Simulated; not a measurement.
## Simulated STM of Pd(110)-(3x1)-Sb surface alloy

What would an STM show on Pd(110)-(3x1)-Sb surface alloy at several biases?

Calculated with an electronic-structure code; plane-wave DFT, PBE, built-in PAW, in the first sound run; inputs show where later runs differ.

## Step 1: The starting structure

The cell holds 15 atoms: 14 Pd and 1 Sb. Its edges and angles: a = 3.890 Å, b = 8.252 Å, c = 22.801 Å, α = 90.0°, β = 90.0°, γ = 90.0°. Vacuum lies along c.

## Step 2: Relaxation

The structure is relaxed first, because levels and dipoles at a surface follow the positions of the outer atoms.

The input, input.yaml:

```yaml
crystal:
  lattice:
    - [3.89, 0.0, 0.0]
    - [0.0, 8.2519361364, 0.0]
    - [0.0, 0.0, 22.8012907576]
  atoms:
    - { symbol: Pd, position: [0.0, 0.0, 0.3727859133] }
    - { symbol: Pd, position: [0.0, 0.33333333, 0.3727859133] }
    - { symbol: Pd, position: [0.0, 0.66666667, 0.3727859133] }
    - { symbol: Pd, position: [0.5, 0.16666667, 0.4331036692] }
    - { symbol: Pd, position: [0.5, 0.5, 0.4331036692] }
    - { symbol: Pd, position: [0.5, 0.83333333, 0.4331036692] }
    - { symbol: Pd, position: [0.0, 0.0, 0.4934214251] }
    - { symbol: Pd, position: [0.0, 0.33333333, 0.4934214251] }
    - { symbol: Pd, position: [0.0, 0.66666667, 0.4934214251] }
    - { symbol: Pd, position: [0.5, 0.16666667, 0.5537391809] }
    - { symbol: Pd, position: [0.5, 0.5, 0.5537391809] }
    - { symbol: Pd, position: [0.5, 0.83333333, 0.5537391809] }
    - { symbol: Pd, position: [0.0, 0.0, 0.6140569368] }
    - { symbol: Pd, position: [0.0, 0.33333333, 0.6140569368] }
    - { symbol: Sb, position: [0.0, 0.66666667, 0.6272140867] }
kpoints:
  mp_grid: { grid: [7, 4, 1] }
hamiltonian:
  xc: pbe
scf:
  occupations: { method: fermi_dirac, width: 0.1 }
  convergence: { dr2_threshold: 1.0e-08 }
efield:
  axis: 3
  dipole_correction: true
  ramp_position: 0.97
  ramp_width: 0.06
relax:
  f_tol: 0.015
  max_steps: 90
  constraints: [{ sites: [0, 1, 2, 3, 4, 5] }]
output:
  write_potential: true
  write_density: true
  volumetric_format: npy
```

Command:

```sh
dft run input.yaml --threads 4 --pin off --max-ram 6144MiB --backend cpu --events-out ev --progress --plain --runs-dir out
```

Numbers of over 12 decimals in the logs are rounded to 6 here.

What it wrote:

```text
Engine: dft, x86_64-unknown-linux-gnu
Pseudopotentials: kind: paw
Pseudopotential: Pd, paw, valence charge 18, recommended cutoff 420 eV (normal), Pd.paw
Pseudopotential: Sb, paw, valence charge 15, recommended cutoff 420 eV (normal), Sb.paw
Functional definition: PBE
  parameter kappa = 0.804
  parameter beta = 0.066725
  exchange = pbe_x(kappa = kappa, mu = beta*pi^2/3)
  correlation = pbe_c(beta = beta)
Crystal: 15 atoms, lattice volume = 731.922 Å³
Basis set: ecut = 420 eV, 14311 PW (Γ), exchange–correlation on 54×120×320 points (8 copies of the dense FFT grid, shifted against one another)
Bands: 161, of which v1, the nominal top of the filled ones, is band 134 counted from 1 (133 counted from 0)
Symmetry: 4 space group operations
Space group: Pmm2 (ITA 25), of the structure as read, at distance tolerance 9.0e-5 Å
k-points: 12 of 28
Non-local potential: Pd, projectors of the file, l = 0: 2, l = 1: 2, l = 2: 2, l = 3: 1
Non-local potential: Sb, projectors of the file, l = 0: 2, l = 1: 2, l = 2: 2, l = 3: 2
PAW form: soft (Blöchl's): semilocal exchange-correlation on the pseudo side does not see the compensation charge
PAW one-centre angular grid: Pd, 590 points (default); XC on 64 Gauss nodes
PAW one-centre angular grid: Sb, 590 points (default); XC on 64 Gauss nodes
Initial density: superposition of atomic densities (neutral atoms: chi_scale 0, normalization atom), corrected by the library's trained network
Initial wavefunctions: pseudopotential atomic-orbital guess
Functional: x = pbe(κ = 0.804, μ = 0.219515), c = pbe(β = 0.066725)
SCF iter   1: F=—  HF=-104100.647174 eV  |F-HF|=—  |Δ(HF+E_count)|=         —  Δρ=5.53e-3  dr2=1.21e0  ethr=1.77e-3  p=0.067 e·Å  D=1.66e-2 V/Å  ΔV_dip=-0.38 eV  dr2_dipole=1.26e-1  V_vac-E_F(+/−)=4.26/4.64 eV  ⟨swp⟩=7.4  Hψ=8459  notcnv=0  defer=104
efield: sawtooth ramp at fractional position 0.9700 (set: `efield.ramp_position`, or a place that a band, a saddle search or an elastic batch's reference lends), width 0.0600; the density the first Hamiltonian is built on has a dipole p = 0.067 e·Å; the dipole correction subtracts the counter field D = 1.66e-2 V/Å, which shifts the + side's vacuum level by -0.38 eV against the − side's; the planar-averaged density in the ramp window peaks in size at 1.7e-6 e/Å³
preconditioner: auto → LDOS  [metal: Δε(μ)=0.006 eV  Ē_g=6.476 eV  σ=0.100 eV  W_gap=0.02  n_scr=164 (ndim 8)  ℏωp=16.5 eV  f_vac=0.622  D(μ)=24.96/eV (n_scr^D=210)  β→1.0]
SCF iter   2: F=—  HF=-104100.622748 eV  |F-HF|=—  |Δ(HF+E_count)|=   2.44e-2  Δρ=4.03e-3  dr2=1.49e-1  ethr=4.54e-4  p=0.045 e·Å  D=1.11e-2 V/Å  ΔV_dip=-0.25 eV  dr2_dipole=7.64e-4  V_vac-E_F(+/−)=4.55/4.80 eV  ⟨swp⟩=2.7  Hψ=2724  notcnv=0  defer=140
SCF iter   3: F=—  HF=-104100.599830 eV  |F-HF|=—  |Δ(HF+E_count)|=   2.29e-2  Δρ=1.40e-3  dr2=6.38e-2  ethr=5.58e-5  p=0.049 e·Å  D=1.21e-2 V/Å  ΔV_dip=-0.28 eV  dr2_dipole=1.43e-5  V_vac-E_F(+/−)=4.48/4.76 eV  ⟨swp⟩=2.1  Hψ=2841  notcnv=0  defer=140
SCF iter   4: F=—  HF=-104100.597100 eV  |F-HF|=—  |Δ(HF+E_count)|=   2.73e-3  Δρ=8.69e-4  dr2=1.59e-2  ethr=2.39e-5  p=0.051 e·Å  D=1.26e-2 V/Å  ΔV_dip=-0.29 eV  dr2_dipole=1.06e-6  V_vac-E_F(+/−)=4.49/4.78 eV  ⟨swp⟩=2.2  Hψ=2255  notcnv=0  defer=140
SCF iter   5: F=—  HF=-104100.596885 eV  |F-HF|=—  |Δ(HF+E_count)|=   2.15e-4  Δρ=3.32e-4  dr2=2.48e-3  ethr=5.95e-6  p=0.051 e·Å  D=1.25e-2 V/Å  ΔV_dip=-0.29 eV  dr2_dipole=2.23e-4  V_vac-E_F(+/−)=4.50/4.79 eV  ⟨swp⟩=1.8  Hψ=2097  notcnv=0  defer=140
SCF iter   6: F=—  HF=-104100.596907 eV  |F-HF|=—  |Δ(HF+E_count)|=   2.19e-5  Δρ=1.11e-4  dr2=2.82e-4  ethr=9.31e-7  p=0.051 e·Å  D=1.26e-2 V/Å  ΔV_dip=-0.29 eV  dr2_dipole=3.37e-5  V_vac-E_F(+/−)=4.50/4.79 eV  ⟨swp⟩=1.8  Hψ=2356  notcnv=0  defer=140
SCF iter   7: F=—  HF=-104100.596921 eV  |F-HF|=—  |Δ(HF+E_count)|=   1.39e-5  Δρ=4.07e-5  dr2=2.38e-5  ethr=1.06e-7  p=0.051 e·Å  D=1.26e-2 V/Å  ΔV_dip=-0.29 eV  dr2_dipole=1.40e-6  V_vac-E_F(+/−)=4.50/4.79 eV  ⟨swp⟩=1.7  Hψ=2029  notcnv=0  defer=140
SCF iter   8: F=—  HF=-104100.597018 eV  |F-HF|=—  |Δ(HF+E_count)|=   9.72e-5  Δρ=1.58e-5  dr2=3.13e-6  ethr=8.90e-9  p=0.051 e·Å  D=1.26e-2 V/Å  ΔV_dip=-0.29 eV  dr2_dipole=1.52e-8  V_vac-E_F(+/−)=4.50/4.79 eV  ⟨swp⟩=2.1  Hψ=2562  notcnv=0  defer=140
SCF iter   9: F=—  HF=-104100.596382 eV  |F-HF|=—  |Δ(HF+E_count)|=   6.37e-4  Δρ=6.85e-6  dr2=6.07e-7  ethr=1.17e-9  p=0.051 e·Å  D=1.26e-2 V/Å  ΔV_dip=-0.29 eV  dr2_dipole=1.14e-9  V_vac-E_F(+/−)=4.50/4.79 eV  ⟨swp⟩=2.0  Hψ=2817  notcnv=0  defer=138
SCF iter  10: F=—  HF=-104100.596382 eV  |F-HF|=—  |Δ(HF+E_count)|=   3.70e-7  Δρ=2.96e-6  dr2=1.46e-7  ethr=2.27e-10  p=0.051 e·Å  D=1.26e-2 V/Å  ΔV_dip=-0.29 eV  dr2_dipole=3.48e-9  V_vac-E_F(+/−)=4.50/4.79 eV  ⟨swp⟩=2.0  Hψ=2508  notcnv=0  defer=138
SCF iter  11: F=—  HF=-104100.596382 eV  |F-HF|=—  |Δ(HF+E_count)|=   1.43e-7  Δρ=1.25e-6  dr2=2.42e-8  ethr=5.47e-11  p=0.051 e·Å  D=1.26e-2 V/Å  ΔV_dip=-0.29 eV  dr2_dipole=2.90e-10  V_vac-E_F(+/−)=4.50/4.79 eV  ⟨swp⟩=2.0  Hψ=2616  notcnv=0  defer=138
SCF iter  12: F=-104100.596382 eV  HF=-104100.596382 eV  |F-HF|=2.62e-8  |Δ(HF+E_count)|=   4.77e-8  Δρ=4.36e-7  dr2=2.90e-9  ethr=3.75e-12  p=0.051 e·Å  D=1.26e-2 V/Å  ΔV_dip=-0.29 eV  dr2_dipole=8.12e-13  V_vac-E_F(+/−)=4.50/4.79 eV  ⟨swp⟩=9.0  Hψ=11490  notcnv=0
SCF 1 converged in 12 iterations: F = -104100.596382 eV  dr2 = 2.90e-9
  greatest PAW one-centre occupation: 0.999 electrons in one spin orbital (limit 2), on the Pd atom at site 13 (counted from 0), in its partial waves of l = 0
relax step   1: F+E_penalty+E_count = -104100.59638244 eV  Δ(F+E_penalty+E_count) = +0.000e0 eV  max|allowed force component| = 1.406e0 eV/Å  Δτ_max = 0.0000 Å  (12 SCF iters, accepted)
Initial density: handed on by an earlier stage of this run
Initial wavefunctions: those handed on with the density
iter 1 solved again at ethr=6.11e-5 eV; its pass at ethr=3.10e-3 eV (dr2=1.63e-1 eV) is discarded
SCF iter   1: F=—  HF=-104101.008616 eV  |F-HF|=—  |Δ(HF+E_count)|=         —  Δρ=5.61e-3  dr2=1.62e-1  ethr=6.11e-5  p=0.051 e·Å  D=1.26e-2 V/Å  ΔV_dip=-0.29 eV  dr2_dipole=2.55e-4  V_vac-E_F(+/−)=4.52/4.81 eV  ⟨swp⟩=1.5  Hψ=7766  notcnv=0  defer=132
[...]
SCF iter   1: F=—  HF=-104101.012205 eV  |F-HF|=—  |Δ(HF+E_count)|=         —  Δρ=7.88e-4  dr2=6.50e-3  ethr=1.75e-5  p=0.047 e·Å  D=1.17e-2 V/Å  ΔV_dip=-0.27 eV  dr2_dipole=6.84e-4  V_vac-E_F(+/−)=4.59/4.85 eV  ⟨swp⟩=3.0  Hψ=4186  notcnv=0  defer=140
efield: sawtooth ramp at fractional position 0.9700 (set: `efield.ramp_position`, or a place that a band, a saddle search or an elastic batch's reference lends), width 0.0600; the density the first Hamiltonian is built on has a dipole p = 0.047 e·Å; the dipole correction subtracts the counter field D = 1.17e-2 V/Å, which shifts the + side's vacuum level by -0.27 eV against the − side's; the planar-averaged density in the ramp window peaks in size at 1.3e-6 e/Å³
preconditioner: auto → LDOS  [metal: Δε(μ)=0.001 eV  Ē_g=6.663 eV  σ=0.100 eV  W_gap=0.00  n_scr=164 (ndim 8)  ℏωp=16.5 eV  f_vac=0.623  D(μ)=24.80/eV (n_scr^D=200)  β→1.0]
SCF iter   2: F=—  HF=-104101.012101 eV  |F-HF|=—  |Δ(HF+E_count)|=   1.04e-4  Δρ=5.03e-4  dr2=3.43e-3  ethr=2.44e-6  p=0.050 e·Å  D=1.24e-2 V/Å  ΔV_dip=-0.28 eV  dr2_dipole=3.24e-4  V_vac-E_F(+/−)=4.57/4.85 eV  ⟨swp⟩=2.1  Hψ=3442  notcnv=0  defer=140
SCF iter   3: F=—  HF=-104101.011332 eV  |F-HF|=—  |Δ(HF+E_count)|=   7.69e-4  Δρ=1.56e-4  dr2=4.43e-4  ethr=1.28e-6  p=0.047 e·Å  D=1.17e-2 V/Å  ΔV_dip=-0.27 eV  dr2_dipole=3.80e-5  V_vac-E_F(+/−)=4.59/4.85 eV  ⟨swp⟩=2.0  Hψ=2940  notcnv=0  defer=140
SCF iter   4: F=—  HF=-104101.011278 eV  |F-HF|=—  |Δ(HF+E_count)|=   5.46e-5  Δρ=6.16e-5  dr2=5.28e-5  ethr=1.66e-7  p=0.047 e·Å  D=1.17e-2 V/Å  ΔV_dip=-0.27 eV  dr2_dipole=4.02e-6  V_vac-E_F(+/−)=4.59/4.85 eV  ⟨swp⟩=2.8  Hψ=2823  notcnv=0  defer=140
SCF iter   5: F=—  HF=-104101.011345 eV  |F-HF|=—  |Δ(HF+E_count)|=   6.72e-5  Δρ=2.07e-5  dr2=6.14e-6  ethr=1.98e-8  p=0.047 e·Å  D=1.17e-2 V/Å  ΔV_dip=-0.27 eV  dr2_dipole=5.87e-7  V_vac-E_F(+/−)=4.59/4.85 eV  ⟨swp⟩=2.0  Hψ=2721  notcnv=0  defer=140
SCF iter   6: F=—  HF=-104101.010664 eV  |F-HF|=—  |Δ(HF+E_count)|=   6.81e-4  Δρ=1.04e-5  dr2=1.43e-6  ethr=2.30e-9  p=0.047 e·Å  D=1.17e-2 V/Å  ΔV_dip=-0.27 eV  dr2_dipole=3.25e-9  V_vac-E_F(+/−)=4.59/4.85 eV  ⟨swp⟩=2.0  Hψ=2419  notcnv=0  defer=140
SCF iter   7: F=—  HF=-104101.010665 eV  |F-HF|=—  |Δ(HF+E_count)|=   6.55e-7  Δρ=5.37e-6  dr2=4.05e-7  ethr=5.34e-10  p=0.047 e·Å  D=1.17e-2 V/Å  ΔV_dip=-0.27 eV  dr2_dipole=1.48e-9  V_vac-E_F(+/−)=4.59/4.85 eV  ⟨swp⟩=1.8  Hψ=2272  notcnv=0  defer=140
SCF iter   8: F=—  HF=-104101.010665 eV  |F-HF|=—  |Δ(HF+E_count)|=   2.46e-7  Δρ=1.82e-6  dr2=5.12e-8  ethr=1.52e-10  p=0.047 e·Å  D=1.17e-2 V/Å  ΔV_dip=-0.27 eV  dr2_dipole=1.05e-9  V_vac-E_F(+/−)=4.59/4.85 eV  ⟨swp⟩=1.6  Hψ=1945  notcnv=0  defer=140
SCF iter   9: F=-104101.010665 eV  HF=-104101.010665 eV  |F-HF|=3.38e-8  |Δ(HF+E_count)|=   8.32e-8  Δρ=6.34e-7  dr2=6.37e-9  ethr=3.75e-12  p=0.047 e·Å  D=1.17e-2 V/Å  ΔV_dip=-0.27 eV  dr2_dipole=2.02e-10  V_vac-E_F(+/−)=4.59/4.85 eV  ⟨swp⟩=9.2  Hψ=11818  notcnv=0
SCF 4 converged in 9 iterations: F = -104101.010665 eV  dr2 = 6.37e-9
relax step   4: F+E_penalty+E_count = -104101.01066502 eV  Δ(F+E_penalty+E_count) = -1.551e-3 eV  max|allowed force component| = 1.013e-2 eV/Å  Δτ_max = 0.0194 Å  (9 SCF iters, accepted)
NSCF: frozen V_eff on 12 k-points
the band table was solved once a step of the walk had ended and its energy, with any forces and stress, was formed, with the checks that follow a solve (9763 applications of the Hamiltonian). They found nothing against the state; the energy, forces and stress were not computed again (output.eigenvalues in the input reference)
WARN: The output density's exchange-correlation potential varies sharply where the density is thin. Do not read a vacuum level from v_tot or v_xc, or from such a field of the output density. On a cell that repeats whose density bears no net charge and no dipole along the vacuum's axis use v_es (v_loc + v_h of the components); under efield.dipole_correction with no amplitude use v_es + v_field, which holds any externa [...]
SCF converged after 9 iterations
Free energy (F): -104101.010665 eV
Harris-Foulkes:  -104101.010665 eV  (|F-HF|=3.38e-8)
Internal energy: -104100.210662 eV  (E = F + TS)
E sigma→0 (E₀):  -104100.610663 eV
Entropy (-TS):   -0.800003 eV (-53.334 meV/atom)
Fermi energy:    2.780758 eV
Dipole field:    D = 0.011726 V/Å  (p = 0.047428 e·Å, saw-weighted, corrected)
Work function:   Φ+ = 4.5856 eV   Φ− = 4.8530 eV
Levels:          The Fermi level and band energies are counted from a zero that moves with the ramp; work functions are not
--- Per-component energies (eV) ---
  E_band       = -6405.935339
  E_kinetic    = 7398.536499
  E_local      = -395410.364171  (includes V_loc(G=0)·N_el)
  E_nonlocal   = 3411.966279
  E_hartree    = 193179.667239
  E_xc         = -2491.186518
  E_vxc        = -3046.548829  (∫ρ·V_xc dr)
  E_paw        = -57086.697163  (= ΣΔE_a)
  E_vpaw       = -5119.231825  (= ΣTr[D̂ρ^β])
  E_aug_tail   = 0.003014  (compensation charges beyond the density's cutoff)
  E_efield     = 0.000278  (sawtooth field / dipole correction)
  E_vefield    = 0.377969  (∫n·V_field dr)
  E_ewald      = 146897.863882
  E_smearing   = -0.800003  (= −TS)
  E_closure    = 0.000000  (closes the sum)
  Σ components = -104101.010665   (vs F -104101.010665, Δ=0.00e0)
--- Forces (eV/Å), atoms counted from 1 ---
  atom   1  Pd     0.00000000    -0.01488818     0.28012137
  atom   2  Pd     0.00000000     0.01488818     0.28012137
  atom   3  Pd     0.00000000     0.00000000     0.17034936
  atom   4  Pd    -0.00000000     0.00000000    -0.33561178
  atom   5  Pd    -0.00000000    -0.02251235    -0.19998258
  atom   6  Pd    -0.00000000     0.02251235    -0.19998258
  atom   7  Pd     0.00000000     0.00483518     0.00567153
  atom   8  Pd    -0.00000000    -0.00483518     0.00567153
  atom   9  Pd    -0.00000000    -0.00000000    -0.00866620
  atom  10  Pd     0.00000000    -0.00000000     0.00153608
  atom  11  Pd    -0.00000000    -0.00119536    -0.00654109
  atom  12  Pd     0.00000000     0.00119536    -0.00654109
  atom  13  Pd    -0.00000000    -0.01013486     0.00414765
  atom  14  Pd     0.00000000     0.01013486     0.00414765
  atom  15  Sb     0.00000000    -0.00000000     0.00552195
  max |Σ_I F_I| component: 3.68e-5 eV/Å
--- Band table (eV; the first three rows and the last of 12) ---
  k-point 0: bands = [... 130 lower, 2.5311, 2.6373, 2.6531, 2.7816, 2.8071, 2.8996, 2.9003, 2.9437, ... 23 higher]
  k-point 1: bands = [... 130 lower, 2.5730, 2.7169, 2.7616, 2.7969, 2.9093, 2.9542, 2.9648, 3.4723, ... 23 higher]
  k-point 2: bands = [... 130 lower, 2.6025, 2.7330, 2.7701, 2.7817, 2.9324, 2.9780, 3.1866, 3.9303, ... 23 higher]
  k-point 11: bands = [... 130 lower, 2.6308, 2.7647, 2.7865, 2.8548, 3.1773, 3.2981, 3.5138, 3.8084, ... 23 higher]
--- Relaxed structure (4 steps of the walk, 4 accepted, 0 SCFs on fresh bases) ---
  F+E_penalty+E_count = -104101.01066502 eV   max|allowed force component| = 1.013e-2 eV/Å
  atoms:
    - { symbol: Pd, position: [0.0, 1.666666671340522e-9, 0.372786] }
    - { symbol: Pd, position: [0.0, 0.333333, 0.372786] }
    - { symbol: Pd, position: [0.0, 0.666667, 0.372786] }
    - { symbol: Pd, position: [0.5, 0.166667, 0.433104] }
    - { symbol: Pd, position: [0.5, 0.500000, 0.433104] }
    - { symbol: Pd, position: [0.5, 0.833333, 0.433104] }
    - { symbol: Pd, position: [1.869804657514661e-18, 0.00156627, 0.495526] }
    - { symbol: Pd, position: [2.238681651349868e-18, 0.331767, 0.495526] }
    - { symbol: Pd, position: [1.984171429209809e-18, 0.666667, 0.495454] }
    - { symbol: Pd, position: [0.5, 0.166667, 0.560139] }
    - { symbol: Pd, position: [0.5, 0.498895, 0.560689] }
    - { symbol: Pd, position: [0.5, 0.834438, 0.560689] }
    - { symbol: Pd, position: [5.238178221985901e-18, -0.0012273, 0.619275] }
    - { symbol: Pd, position: [4.949130734227885e-18, 0.334561, 0.619275] }
    - { symbol: Sb, position: [-1.016567852557465e-17, 0.666667, 0.616800] }
```

It took 2.3 min on 4 threads of Intel Xeon Platinum 8488C (Sapphire Rapids), shared host; peak memory 2.8 GiB.

Step by step:

| step | energy less that of the first step (eV) | largest force component (eV/Å) |
| --- | --- | --- |
| 1 | 0.0000 | 1.4058 |
| 2 | -0.3713 | 0.2367 |
| 3 | -0.4127 | 0.0578 |
| 4 | -0.4143 | 0.0101 |

Forces are held to the 4 operations that the run works with; a distortion that breaks them can't arise in this run.

The atoms that moved most (Å):

| atom | dx | dy | dz | length |
| --- | --- | --- | --- | --- |
| Sb15 | 0.000 | 0.000 | -0.237 | 0.237 |
| Pd12 | 0.000 | 0.009 | 0.158 | 0.159 |
| Pd11 | 0.000 | -0.009 | 0.158 | 0.159 |
| Pd10 | 0.000 | 0.000 | 0.146 | 0.146 |
| Pd14 | 0.000 | 0.010 | 0.119 | 0.119 |
| Pd13 | 0.000 | -0.010 | 0.119 | 0.119 |
| Pd7 | 0.000 | 0.013 | 0.048 | 0.050 |
| Pd8 | 0.000 | -0.013 | 0.048 | 0.050 |

The relaxed structure:

```cif
data_structure
_symmetry_space_group_name_H-M 'P 1'
_symmetry_Int_Tables_number 1
_cell_length_a 3.8900
_cell_length_b 8.2519
_cell_length_c 22.8013
_cell_angle_alpha 90.000
_cell_angle_beta 90.000
_cell_angle_gamma 90.000
_cell_volume 731.92
loop_
_atom_site_label
_atom_site_type_symbol
_atom_site_fract_x
_atom_site_fract_y
_atom_site_fract_z
_atom_site_occupancy
Pd1 Pd 0.00000 0.00000 0.37279 1
Pd2 Pd 0.00000 0.33333 0.37279 1
Pd3 Pd 0.00000 0.66667 0.37279 1
Pd4 Pd 0.50000 0.16667 0.43310 1
Pd5 Pd 0.50000 0.50000 0.43310 1
Pd6 Pd 0.50000 0.83333 0.43310 1
Pd7 Pd 0.00000 0.00157 0.49553 1
Pd8 Pd 0.00000 0.33177 0.49553 1
Pd9 Pd 0.00000 0.66667 0.49545 1
Pd10 Pd 0.50000 0.16667 0.56014 1
Pd11 Pd 0.50000 0.49890 0.56069 1
Pd12 Pd 0.50000 0.83444 0.56069 1
Pd13 Pd 0.00000 0.99877 0.61928 1
Pd14 Pd 0.00000 0.33456 0.61928 1
Sb15 Sb 0.00000 0.66667 0.61680 1
```

Numbers from this step:

| Quantity | Value |
| --- | --- |
| energy at zero smearing | -104100.6107 eV |
| work function, upper face | 4.586 eV |
| work function, lower face | 4.853 eV |
| dipole along the normal | 0.04743 e·Å |
| step between the vacuum levels | -0.2674 eV |

The relaxation took 4 steps and lowered the energy by 0.41 eV; the largest force on the free atoms ends at 0.010 eV/Å.

The work function of the upper face is 4.59 eV.

[end of part 1 of 3]

[Logs are printed without paths, hosts, clocks, repeated set-up lines and the standing remarks that a program may print on its own settings, such as how far it seeks lower states.]

[Hosts, paths, dates, database ids (printed as entryN), source tags and the programs' standing remarks are cut or masked in the printed files.]
